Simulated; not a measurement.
## Tc(0001) + 2 layers Re(0001) / 5.0 Å vacuum / Tc(0001) under bias

Aim: the current through Tc(0001) + 2 layers Re(0001) / 5.0 Å vacuum / Tc(0001) against voltage, with the density solved under bias.

Calculated with an electronic-structure code; plane-wave DFT, PBE, PAW files; density and current solved under bias between two reservoirs (Landauer), atoms on ideal sites; PAW set dft+soft_1.

**1. The structure**

The cell holds 26 atoms: 24 Tc and 2 Re. Its edges and angles: a = 2.740 Å, b = 2.740 Å, c = 71.872 Å, α = 90.0°, β = 90.0°, γ = 120.0°. It derives from Tc and Re. Regions: left lead, 14 atoms (12 Tc and 2 Re); right lead, 12 atoms (12 Tc). Vacuum lies along c.

**2. The bias sweep**

The density is solved on a 8×8 mesh with one point along the slab's normal, since vacuum closes the cell; the transmission takes a finer 24×24 mesh, because tunnelling weighs small parts of the zone. The current is taken at 300 K, and the energy step of 0.036 eV resolves that Fermi function; the density is filled with the wider smearing of 0.1 eV, which the coarser mesh needs. The outer part of each lead acts as a reservoir. Both signs of the bias are run because the two electrodes differ.

The input, input.yaml:

```yaml
crystal:
  lattice:
    - [2.74, 0.0, 0.0]
    - [-1.37, 2.3729096064, 0.0]
    - [0.0, 0.0, 71.8721075894]
  atoms:
    - { symbol: Tc, position: [0.3333333333, 0.6666666667, 0.0973952237] }
    - { symbol: Tc, position: [0.6666666667, 0.3333333333, 0.1279912376] }
    - { symbol: Tc, position: [0.3333333333, 0.6666666667, 0.1585872515] }
    - { symbol: Tc, position: [0.6666666667, 0.3333333333, 0.1891832653] }
    - { symbol: Tc, position: [0.3333333333, 0.6666666667, 0.2197792792] }
    - { symbol: Tc, position: [0.6666666667, 0.3333333333, 0.2503752931] }
    - { symbol: Tc, position: [0.3333333333, 0.6666666667, 0.2809713069] }
    - { symbol: Tc, position: [0.6666666667, 0.3333333333, 0.3115673208] }
    - { symbol: Tc, position: [0.3333333333, 0.6666666667, 0.3421633346] }
    - { symbol: Tc, position: [0.6666666667, 0.3333333333, 0.3727593485] }
    - { symbol: Tc, position: [0.3333333333, 0.6666666667, 0.4033553624] }
    - { symbol: Tc, position: [0.6666666667, 0.3333333333, 0.4339513762] }
    - { symbol: Re, position: [0.3333333333, 0.6666666667, 0.4649931244] }
    - { symbol: Re, position: [0.6666666667, 0.3333333333, 0.4964806068] }
    - { symbol: Tc, position: [0.6666666667, 0.3333333333, 0.5660486238] }
    - { symbol: Tc, position: [0.3333333333, 0.6666666667, 0.5966446376] }
    - { symbol: Tc, position: [0.6666666667, 0.3333333333, 0.6272406515] }
    - { symbol: Tc, position: [0.3333333333, 0.6666666667, 0.6578366654] }
    - { symbol: Tc, position: [0.6666666667, 0.3333333333, 0.6884326792] }
    - { symbol: Tc, position: [0.3333333333, 0.6666666667, 0.7190286931] }
    - { symbol: Tc, position: [0.6666666667, 0.3333333333, 0.7496247069] }
    - { symbol: Tc, position: [0.3333333333, 0.6666666667, 0.7802207208] }
    - { symbol: Tc, position: [0.6666666667, 0.3333333333, 0.8108167347] }
    - { symbol: Tc, position: [0.3333333333, 0.6666666667, 0.8414127485] }
    - { symbol: Tc, position: [0.6666666667, 0.3333333333, 0.8720087624] }
    - { symbol: Tc, position: [0.3333333333, 0.6666666667, 0.9026047763] }
kpoints:
  mp_grid: { grid: [8, 8, 1] }
hamiltonian:
  xc: pbe
  pseudopotentials: { kind: paw, paw: { Re: "soft_1/Re.paw" } }
scf:
  occupations: { method: fermi_dirac, width: 0.1 }
  max_iter: 80
output:
  current_voltage:
    leads: [[5, 7], [19, 21]]
    bias: [0.5, -0.5, 1.0, -1.0]
    kmesh: [24, 24]
    de: 0.036
    electrode_ends: [13, 14]
  write_potential: true
  write_density: true
  volumetric_format: npy
  elf: true
```

The run is started by

```sh
$ dft run input.yaml --threads 4 --pin off --max-ram 15360MiB --backend cpu --events-out ev --progress --plain --runs-dir out
```

Numbers of over 12 decimals in the logs are rounded to 6 here.

What it wrote:

```text
Engine: dft, aarch64-unknown-linux-gnu
Pseudopotentials: kind: paw
Pseudopotential: Tc, paw, valence charge 15, recommended cutoff 500 eV (normal), Tc.paw
Pseudopotential: Re, paw, valence charge 15, recommended cutoff 420 eV (normal), soft_1/Re.paw
Functional definition: PBE
  parameter kappa = 0.804
  parameter beta = 0.066725
  exchange = pbe_x(kappa = kappa, mu = beta*pi^2/3)
  correlation = pbe_c(beta = beta)
Crystal: 26 atoms, lattice volume = 467.296 Å³
Basis set: ecut = 500 eV, 11531 PW (Γ)
Bands: 234, of which v1, the nominal top of the filled ones, is band 195 counted from 1 (194 counted from 0)
Symmetry: 6 space group operations
Space group: P3m1 (ITA 156), of the structure as read, at distance tolerance 7.8e-5 Å
k-points: 10 of 64 (time reversal used)
Non-local potential: Tc, projectors of the file, l = 0: 3, l = 1: 3, l = 2: 2, l = 3: 2
Non-local potential: Re, projectors of the file, l = 0: 3, l = 1: 2, l = 2: 2, l = 3: 1
PAW form: soft (Blöchl's): semilocal exchange-correlation on the pseudo side does not see the compensation charge
PAW one-centre angular grid: Tc, 590 points (default); XC on 64 Gauss nodes
PAW one-centre angular grid: Re, 590 points (default); XC on 64 Gauss nodes
Initial wavefunctions: pseudopotential atomic-orbital guess
Functional: x = pbe(κ = 0.804, μ = 0.219515), c = pbe(β = 0.066725)
SCF iter   1: F=—  HF=-151300.703843 eV  |F-HF|=—  |Δ(HF+E_count)|=         —  Δρ=7.25e-2  dr2=1.78e3  ethr=3.10e-3  ⟨swp⟩=7.1  Hψ=9202  notcnv=0
preconditioner: auto → LDOS  [metal: Δε(μ)=0.016 eV  Ē_g=4.699 eV  σ=0.100 eV  W_gap=0.04  n_scr=60 (ndim 8)  ℏωp=23.2 eV  f_vac=0.169  D(μ)=22.27/eV (n_scr^D=240)  β→1.0]
SCF iter   2: F=—  HF=-151291.836022 eV  |F-HF|=—  |Δ(HF+E_count)|=    8.87e0  Δρ=4.21e-2  dr2=2.15e2  ethr=3.10e-3  ⟨swp⟩=3.6  Hψ=5879  notcnv=0  defer=18
SCF iter   3: F=—  HF=-151288.116713 eV  |F-HF|=—  |Δ(HF+E_count)|=    3.72e0  Δρ=1.10e-2  dr2=4.30e0  ethr=3.10e-3  ⟨swp⟩=3.4  Hψ=5237  notcnv=0  defer=10
SCF iter   4: F=—  HF=-151287.957878 eV  |F-HF|=—  |Δ(HF+E_count)|=   1.59e-1  Δρ=3.92e-3  dr2=6.17e-1  ethr=1.10e-3  ⟨swp⟩=2.6  Hψ=4533  notcnv=0  defer=10
SCF iter   5: F=—  HF=-151287.929892 eV  |F-HF|=—  |Δ(HF+E_count)|=   2.80e-2  Δρ=1.50e-3  dr2=9.75e-2  ethr=1.58e-4  ⟨swp⟩=2.8  Hψ=4350  notcnv=0  defer=10
SCF iter   6: F=—  HF=-151287.927444 eV  |F-HF|=—  |Δ(HF+E_count)|=   2.45e-3  Δρ=4.84e-4  dr2=2.83e-3  ethr=2.50e-5  ⟨swp⟩=2.4  Hψ=3452  notcnv=0  defer=11
SCF iter   7: F=—  HF=-151287.927434 eV  |F-HF|=—  |Δ(HF+E_count)|=   1.00e-5  Δρ=1.33e-4  dr2=5.92e-4  ethr=7.27e-7  ⟨swp⟩=3.0  Hψ=4029  notcnv=0  defer=11
SCF iter   8: F=—  HF=-151287.927454 eV  |F-HF|=—  |Δ(HF+E_count)|=   1.94e-5  Δρ=4.14e-5  dr2=4.02e-5  ethr=1.52e-7  ⟨swp⟩=2.0  Hψ=2930  notcnv=0  defer=11
SCF iter   9: F=—  HF=-151287.929220 eV  |F-HF|=—  |Δ(HF+E_count)|=   1.77e-3  Δρ=8.68e-6  dr2=1.42e-6  ethr=1.03e-8  ⟨swp⟩=2.0  Hψ=3447  notcnv=0  defer=11
SCF iter  10: F=—  HF=-151287.929221 eV  |F-HF|=—  |Δ(HF+E_count)|=   1.57e-7  Δρ=3.57e-6  dr2=2.37e-7  ethr=3.64e-10  ⟨swp⟩=2.6  Hψ=3474  notcnv=0  defer=11
SCF iter  11: F=-151287.929221 eV  HF=-151287.929221 eV  |F-HF|=1.03e-8  |Δ(HF+E_count)|=   3.32e-9  Δρ=1.29e-6  dr2=1.47e-8  ethr=2.56e-11  ⟨swp⟩=7.9  Hψ=6785  notcnv=0
SCF 1 converged in 11 iterations: F = -151287.929221 eV  dr2 = 1.47e-8
[...]
bias +0 V, iteration  1: dr2 2.70e-1 eV, mean Fermi level 17.0854 eV
bias +0 V, iteration  2: dr2 3.19e-3 eV, mean Fermi level 17.0845 eV
bias +0 V, iteration  3: dr2 7.81e-5 eV, mean Fermi level 17.0864 eV
bias +0 V, iteration  4: dr2 4.97e-6 eV, mean Fermi level 17.0870 eV
bias +0 V, iteration  5: dr2 3.08e-7 eV, mean Fermi level 17.0872 eV
bias +0 V, iteration  6: dr2 3.29e-8 eV, mean Fermi level 17.0872 eV
bias +0.5 V, iteration  1: dr2 1.00e3 eV, mean Fermi level 17.0783 eV
bias +0.5 V, iteration  2: dr2 3.11e1 eV, mean Fermi level 17.0700 eV
bias +0.5 V, iteration  3: dr2 1.31e0 eV, mean Fermi level 17.0727 eV
bias +0.5 V, iteration  4: dr2 1.46e-2 eV, mean Fermi level 17.0733 eV
bias +0.5 V, iteration  5: dr2 1.88e-4 eV, mean Fermi level 17.0733 eV
bias +0.5 V, iteration  6: dr2 3.90e-5 eV, mean Fermi level 17.0733 eV
bias +0.5 V, iteration  7: dr2 4.75e-6 eV, mean Fermi level 17.0733 eV
bias +0.5 V, iteration  8: dr2 2.72e-7 eV, mean Fermi level 17.0733 eV
[...]
bias -1 V, iteration  5: dr2 1.51e-4 eV, mean Fermi level 17.1258 eV
bias -1 V, iteration  6: dr2 5.63e-6 eV, mean Fermi level 17.1258 eV
bias -1 V, iteration  7: dr2 1.06e-6 eV, mean Fermi level 17.1259 eV
bias -1 V, iteration  8: dr2 3.14e-7 eV, mean Fermi level 17.1259 eV
bias -1 V, iteration  9: dr2 1.13e-8 eV, mean Fermi level 17.1259 eV
transmission: 328 of 3172 steps passed
transmission: 640 of 3172 steps passed
[...]
transmission: 3172 of 3172 steps passed
WARN: The output density's exchange-correlation potential varies sharply where the density is thin. Do not read a vacuum level from v_tot or v_xc, or from such a field of the output density. On a cell that repeats whose density bears no net charge and no dipole along the vacuum's axis use v_es (v_loc + v_h of the components); under efield.dipole_correction with no amplitude use v_es + v_field, which holds any externa [...]
SCF converged after 11 iterations
Free energy (F): -151287.929221 eV
Harris-Foulkes:  -151287.929221 eV  (|F-HF|=1.03e-8)
Internal energy: -151287.082752 eV  (E = F + TS)
E sigma→0 (E₀):  -151287.505986 eV
Entropy (-TS):   -0.846469 eV (-32.556 meV/atom)
Fermi energy:    17.080527 eV
--- Per-component energies (eV) ---
  E_band       = -3420.629460
  E_kinetic    = 16007.999825
  E_local      = -592915.507511  (includes V_loc(G=0)·N_el)
  E_nonlocal   = 7027.212024
  E_hartree    = 288651.871266
  E_xc         = -6456.732591
  E_vxc        = -7653.421060  (∫ρ·V_xc dr)
  E_paw        = -96087.600811  (= ΣΔE_a)
  E_vpaw       = -3190.701068  (= ΣTr[D̂ρ^β])
  E_aug_tail   = -0.000677  (compensation charges beyond the density's cutoff)
  E_ewald      = 232485.675723
  E_smearing   = -0.846469  (= −TS)
  E_closure    = -0.000000  (closes the sum)
  Σ components = -151287.929221   (vs F -151287.929221, Δ=0.00e0)
--- Band table (eV; the first three rows and the last of 10) ---
  k-point 0: bands = [... 191 lower, 16.0793, 16.0793, 16.0995, 16.1153, 16.1153, 16.1856, 16.1856, 16.1970, ... 35 higher]
  k-point 1: bands = [... 191 lower, 16.2017, 16.2285, 16.2351, 16.2674, 16.3032, 16.3321, 16.3639, 16.4211, ... 35 higher]
  k-point 2: bands = [... 191 lower, 16.5437, 16.5471, 16.6391, 16.6891, 16.8775, 16.8964, 17.1083, 17.1150, ... 35 higher]
  k-point 9: bands = [... 191 lower, 16.9396, 16.9606, 17.0396, 17.0551, 17.2107, 17.2152, 17.4816, 17.5390, ... 35 higher]
--- Current–voltage curve ---
  leads      : [5, 7] from 7.00 to 31.19 and [19, 21] from 40.68 to 64.87 Å, reservoirs outside 22.39 and 49.48
  electrodes : end at 35.68 and 40.68 Å
  density    : 392 bands, filled at a thermal energy of 1.000e-1 eV; current at 300 K
  bias (V)   current (A)   every other point   every other energy   edges, levels   drop (V)   electrons moved   misfit (meV)   iterations
        +0      0.0000e0            0.0000e0             0.0000e0        0.0000e0     +0.000            0.00e0           54.6   6
      +0.5     2.8019e-6           3.0940e-6            2.7742e-6       1.5708e-7     +0.466           4.77e-3           41.5   9
      -0.5    -2.5169e-6          -2.5365e-6           -2.5076e-6       2.6973e-7     -0.464          -4.39e-3           67.7   7
        +1     6.6990e-6           6.6354e-6            6.7396e-6       1.4749e-7     +0.937           1.07e-2           49.1   8
        -1    -4.7692e-6          -4.0650e-6           -4.7736e-6       7.8309e-8     -0.950          -1.21e-2           75.8   9
  At 0 V the conductance is 6.9959e-6 S, 1.0760e14 S/m².
```

The job ended after 34 min (4 threads of Arm Neoverse V1, shared host; peak memory 5.9 GiB).

Numbers from this step:

- free energy: -151287.9292 eV
- energy at zero smearing: -151287.5060 eV
- Fermi energy: 17.08 eV
- conductance at 0 V: 1.08e14 S/m²
- conductance at 0 V per cell: 0.09029 G₀
- current at 0.5 V: 2.80e-6 A
- voltage drop at 0.5 V: 0.4658 V
- current at -0.5 V: -2.52e-6 A
- voltage drop at -0.5 V: -0.4642 V
- current at 1 V: 6.70e-6 A
- voltage drop at 1 V: 0.9366 V
- current at -1 V: -4.77e-6 A
- voltage drop at -1 V: -0.9504 V
- cell area: 6.502 Å²
- I/V at the lowest positive bias, per cell: 0.07233 G₀

Cell area 6.502 Å². Table of current through one cell, I by bias:

| bias (V) | current through one cell, I (μA) |
| --- | --- |
| -1.000 | -4.77 |
| -0.500 | -2.52 |
| 0.000 | 0 |
| 0.500 | 2.80 |
| 1.000 | 6.70 |

Curves for up to five of the biases; the window between the two Fermi levels is ±V/2. Transmission per spin, zone mean against energy, zero at the mean Fermi level; read off at these points:

| energy (eV) | 0 V | 0.5 V | -0.5 V | 1 V | -1 V |
| --- | --- | --- | --- | --- | --- |
| -0.792 | - | - | - | 0.0901 | 0.0804 |
| -0.720 | - | - | - | 0.0581 | 0.0531 |
| -0.648 | - | - | - | 0.0560 | 0.0521 |
| -0.612 | - | - | - | 0.0643 | 0.0629 |
| -0.540 | - | 0.0849 | 0.0535 | 0.0695 | 0.0532 |
| -0.468 | - | 0.0598 | 0.0483 | 0.0576 | 0.0514 |
| -0.396 | - | 0.0935 | 0.0559 | 0.0843 | 0.0529 |
| -0.360 | - | 0.109 | 0.0660 | 0.0895 | 0.0652 |
| -0.288 | 0.0806 | 0.103 | 0.0728 | 0.110 | 0.0532 |
| -0.216 | 0.0689 | 0.122 | 0.0856 | 0.106 | 0.0646 |
| -0.144 | 0.0867 | 0.100 | 0.0756 | 0.121 | 0.0658 |
| -0.108 | 0.101 | 0.0838 | 0.0738 | 0.116 | 0.0927 |
| -0.072 | 0.105 | 0.0728 | 0.0717 | 0.120 | 0.0898 |
| -0.036 | 0.0797 | 0.0619 | 0.0538 | 0.119 | 0.108 |
| 0.000 | 0.0938 | 0.0415 | 0.0413 | 0.111 | 0.0768 |
| 0.036 | 0.101 | 0.0543 | 0.0634 | 0.0935 | 0.0576 |
| 0.108 | 0.0964 | 0.0581 | 0.0608 | 0.0675 | 0.0533 |
| 0.144 | 0.101 | 0.0645 | 0.0602 | 0.0670 | 0.0547 |
| 0.216 | 0.0972 | 0.0650 | 0.0701 | 0.0493 | 0.0445 |
| 0.288 | 0.108 | 0.0636 | 0.0613 | 0.0650 | 0.0467 |
| 0.360 | - | 0.0786 | 0.0790 | 0.0830 | 0.0463 |
| 0.396 | - | 0.0744 | 0.0643 | 0.0667 | 0.0518 |
| 0.468 | - | 0.0714 | 0.0634 | 0.0642 | 0.0727 |
| 0.540 | - | 0.0675 | 0.0648 | 0.0699 | 0.0641 |
| 0.612 | - | - | - | 0.0908 | 0.0625 |
| 0.648 | - | - | - | 0.0707 | 0.0554 |
| 0.720 | - | - | - | 0.0670 | 0.0693 |
| 0.792 | - | - | - | 0.0619 | 0.0744 |

Table of open channels of the leads at 0 V, zone mean by energy, zero at the Fermi level:

| energy (eV) | channels left | channels right |
| --- | --- | --- |
| -0.288 | 1.56 | 1.58 |
| -0.252 | 1.56 | 1.52 |
| -0.216 | 1.49 | 1.51 |
| -0.180 | 1.50 | 1.49 |
| -0.144 | 1.49 | 1.52 |
| -0.108 | 1.50 | 1.52 |
| -0.072 | 1.44 | 1.46 |
| -0.036 | 1.45 | 1.45 |
| 0.000 | 1.39 | 1.42 |
| 0.036 | 1.44 | 1.46 |
| 0.072 | 1.45 | 1.44 |
| 0.108 | 1.44 | 1.47 |
| 0.144 | 1.53 | 1.53 |
| 0.180 | 1.51 | 1.47 |
| 0.216 | 1.39 | 1.39 |
| 0.252 | 1.47 | 1.49 |
| 0.288 | 1.45 | 1.46 |

Table of Hartree potential energy less that at 0 V, planar mean by z:

| z (Å) | 0.5 V (eV) | -0.5 V (eV) | 1 V (eV) | -1 V (eV) |
| --- | --- | --- | --- | --- |
| 0.0 | -0.0127 | 0.0153 | -0.0270 | 0.0340 |
| 2.5 | 0.109 | -0.108 | 0.218 | -0.211 |
| 5.0 | 0.220 | -0.220 | 0.444 | -0.433 |
| 7.5 | 0.236 | -0.232 | 0.475 | -0.460 |
| 10.0 | 0.235 | -0.231 | 0.475 | -0.460 |
| 12.5 | 0.234 | -0.231 | 0.473 | -0.459 |
| 15.0 | 0.232 | -0.230 | 0.469 | -0.458 |
| 17.5 | 0.228 | -0.225 | 0.462 | -0.453 |
| 20.0 | 0.226 | -0.223 | 0.455 | -0.450 |
| 22.5 | 0.220 | -0.219 | 0.448 | -0.448 |
| 25.0 | 0.218 | -0.217 | 0.440 | -0.445 |
| 27.5 | 0.210 | -0.211 | 0.430 | -0.440 |
| 30.0 | 0.207 | -0.209 | 0.430 | -0.438 |
| 32.5 | 0.198 | -0.196 | 0.408 | -0.435 |
| 35.0 | 0.211 | -0.198 | 0.429 | -0.445 |
| 37.5 | 0.0526 | -0.124 | 0.101 | -0.268 |
| 40.0 | -0.217 | 0.208 | -0.473 | 0.462 |
| 42.5 | -0.225 | 0.224 | -0.486 | 0.472 |
| 45.0 | -0.235 | 0.239 | -0.481 | 0.491 |
| 47.5 | -0.239 | 0.238 | -0.493 | 0.497 |
| 50.0 | -0.251 | 0.252 | -0.496 | 0.512 |
| 52.5 | -0.251 | 0.253 | -0.500 | 0.516 |
| 55.0 | -0.257 | 0.262 | -0.510 | 0.529 |
| 57.5 | -0.261 | 0.265 | -0.518 | 0.534 |
| 60.0 | -0.264 | 0.268 | -0.523 | 0.539 |
| 62.5 | -0.264 | 0.268 | -0.524 | 0.539 |
| 65.0 | -0.264 | 0.268 | -0.524 | 0.539 |
| 67.5 | -0.222 | 0.227 | -0.447 | 0.458 |
| 70.0 | -0.104 | 0.108 | -0.210 | 0.218 |

Electrostatic potential energy in the ca plane at fractional y = 0.333, with atoms of Tc and Re within 0.2 Å of it. With pseudopotentials it is smooth inside the atoms' cores, unlike the true potential.

Ten even steps from '0' (-93 eV) to '9' (22 eV), each cell a mean:
```
98999854589998999864589998899865568999999998
99999610169999999720058999999753347999999997
99999600058999999600048999999742247999999997
99999720169999999720169999999853357999999998
88899875789988899876689988899976679999999999
87899998999987889998899987789998899999999999
77789999999977789999999976689999999999999999
87899988899987899988899987789988889999999999
```
Columns run along c (16.0 Å, from fractional 0.34 to 0.56 of the cell; values clipped at the 3rd and 97th percentile), rows up along a (2.7 Å). Atoms in or near the plane, at fractional coordinates: Tc at (0.37, 0.67), Tc at (0.43, 0.67), Re at (0.50, 0.67).

Valence density in the ca plane at fractional y = 0.333, with atoms of Tc and Re within 0.2 Å of it. It is the smooth field of the valence electrons, not physical close to the nuclei.

Ten even steps from '0' (0.0 e/Å³) to '9' (6.9 e/Å³), each cell a mean:
```
00000135310000000135410000000024420000000000
00000289830000000279830000000148851000000001
00000399940000000289940000000159961000000001
00000279720000000269830000000148841000000001
01000023200001000023210001000013310000000000
12100000000012100000000012100000000000000000
12100000000012100000000012200000000000000000
11100001000011100001000011100001100000000000
```
Columns run along c (16.0 Å, from fractional 0.34 to 0.56 of the cell), rows up along a (2.7 Å). Atoms in or near the plane, at fractional coordinates: Tc at (0.37, 0.67), Tc at (0.43, 0.67), Re at (0.50, 0.67).

ELF in the ca plane at fractional y = 0.333, with atoms of Tc and Re within 0.2 Å of it. It is the smooth field of the valence electrons, not physical close to the nuclei.

Ten even steps from '0' (0.03) to '9' (0.72), each cell a mean:
```
33333479843433333379843433335458862110000013
43443697973443443697973554455489894100000015
44443784883444453794783554455487795100000016
33343699963443343599973544355489984110000015
33333367633333333367633433335446742210000112
46433333333246433333334335533433444431001233
57523433343257523433344246533444455531001244
45433334333245433334334334434433433321000223
```
Columns run along c (16.0 Å, from fractional 0.34 to 0.56 of the cell), rows up along a (2.7 Å). Atoms in or near the plane, at fractional coordinates: Tc at (0.37, 0.67), Tc at (0.43, 0.67), Re at (0.50, 0.67).

The biased cycles converged, and the potential of a lead differs from one period to the next by at most 76 meV, more than the few hundredths of an eV wanted.

By hand: at 1 V the transmission averages 0.0862 per spin between −V/2 and V/2, so I ≈ G0 T V = 7.748×10⁻⁵ S × 0.0862 × 1 V = 6.7e-6 A, against 6.7e-6 A from the program's sum.

**3. Slope of the curve**

This step: plane-wave DFT, PBE, PAW files; density and current solved under bias between two reservoirs (Landauer), differences of the sweep; PAW set dft+soft_1.

dI/dV by differences against bias:

| bias (V) | dI/dV by differences (G0 a cell) |
| --- | --- |
| -0.750 | 0.0581 |
| -0.250 | 0.0650 |
| 0.250 | 0.0723 |
| 0.750 | 0.101 |

Rectification, by row:

| \|V\| (V) | I(+V) / \|I(-V)\| |
| --- | --- |
| 0.5 | 1.113 |
| 1 | 1.405 |

**4. Summary of results**

```json
{
  "conductance at 0 V": "1.1e14 S/m²",
  "current density at -1 V": "-7.34e13 A/m²",
  "current density at -0.5 V": "-3.87e13 A/m²",
  "current density at 0.5 V": "4.31e13 A/m²",
  "current density at 1 V": "1.03e14 A/m²",
  "voltage drop at 1 V": "0.937 V"
}
```

**Reading.** The junction passes 1.0e14 A/m² at 1 V and has a conductance of 1.1e14 S/m² at 0 V. With 0.090 G0 per surface cell the junction lies between tunnelling and contact. 93.7 % of the bias falls between the cuts in the two leads at 1 V, the rest at the reservoirs. From 0.5 to 1 V in size, I/V changes by a factor of 1.2 on the positive branch (superlinear) and 0.95 on the negative one (near linear). At ±1 V the current is 1.4 times larger when the lower lead has the higher Fermi level, and the half mesh gives the same sense (1.6). The leads' potential fails to repeat by up to 76 meV, more than the few hundredths of an eV wanted. On every other k-point the current differs by up to 15 % (at -1 V), so the mesh isn't converged. Spin-orbit coupling is left out, which matters for Re. Re(0001) is compressed by 0.75 % in plane to fit Tc(0001), at its own atomic volume.

[Logs are printed without paths, hosts, clocks, repeated set-up lines and the standing remarks that a program may print on its own settings, such as how far it seeks lower states.]

[Hosts, paths, dates, database ids (printed as entryN), source tags and the programs' standing remarks are cut or masked in the printed files.]
